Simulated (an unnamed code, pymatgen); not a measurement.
# What cell gives these lines?

A single-phase powder gives the lines below with Co Kα1 X-rays, λ = 1.78896 Å. Its formula is Ti3Mo. Its calculated density is 5.93 g/cm³.

The pattern is calculated, not measured: kinematic powder X-ray diffraction, neutral independent atoms without anomalous dispersion, Lorentz-polarisation factor of an unpolarised beam without monochromator (pymatgen; no thermal factor). Listed are lines of intensity 2 or more between 5° and 90°.

| 2θ (°) | I |
| --- | --- |
| 20.751 | 7.8 |
| 30.341 | 14.6 |
| 36.353 | 6.6 |
| 42.225 | 24.6 |
| 44.632 | 27.8 |
| 48.055 | 100.0 |
| 58.868 | 3.4 |
| 61.719 | 5.1 |
| 63.119 | 14.2 |
| 77.202 | 15.7 |
| 84.739 | 18.8 |

Q: What are the crystal system, the lattice parameters and the possible space groups?

A cell with hexagonal axes accounts for every line: 1/d² = 4(h² + hk + k²)/(3a²) + l²/c². Least squares over the listed lines gives 4/(3a²) = 0.040541 and 1/c² = 0.045052 Å⁻².

```
2θ (°)  1/d² obs  hkl  1/d² calc
20.751   0.04054  100    0.04054
30.341   0.08559  101    0.08559
36.353   0.12162  110    0.12162
42.225   0.16216  200    0.16216
44.632   0.18021  002    0.18021
48.055   0.20721  201    0.20722
58.868   0.30183  112    0.30183
61.719   0.32884  211    0.32884
63.119   0.34237  202    0.34237
77.202   0.48650  220    0.48649
84.739   0.56762  203    0.56763
```

Cell: a = 5.7348 Å, c = 4.7113 Å; volume 134.2 Å³.

In the true structure no condition holds for general hkl: the lattice is primitive. Further conditions: hhl: l=2n (conditions on zones mark glide planes, those on rows screw axes). Absences alone leave P31c, P-31c, P6_3mc, P-62c and P6_3/mmc; intensities must choose among them.

Z = ρV/(1.6605 M) = 5.93 × 134.2/(1.6605 × 239.54) = 2.00, so Z = 2.

The pattern was computed from this structure, Ti₃Mo, P6_3/mmc (no. 194):

| site | atom | x | y | z |
| --- | --- | --- | --- | --- |
| 2d | Mo | 1/3 | 2/3 | 3/4 |
| 6h | Ti | 0.1691 | 0.3381 | 1/4 |

A made-up structure: cell and coordinates come from a PBE relaxation of a made-up starting structure.

Run times and hardware (Ti3Mo), all on 4 threads of AMD EPYC 7R13 (Zen 3), shared host:

| program | run | level | atoms | k-mesh | cutoff | wall time |
| --- | --- | --- | --- | --- | --- | --- |
| pymatgen | X-ray powder pattern | – | – | – | – | 4.7 s |
| unnamed code | cell relaxation | PBE | 8 | 5×5×6 | 420 eV | 34 s |

[Logs are printed without paths, hosts, clocks, repeated set-up lines and the standing remarks that a program may print on its own settings, such as how far it seeks lower states.]

[A formula made up here can match a known compound.]
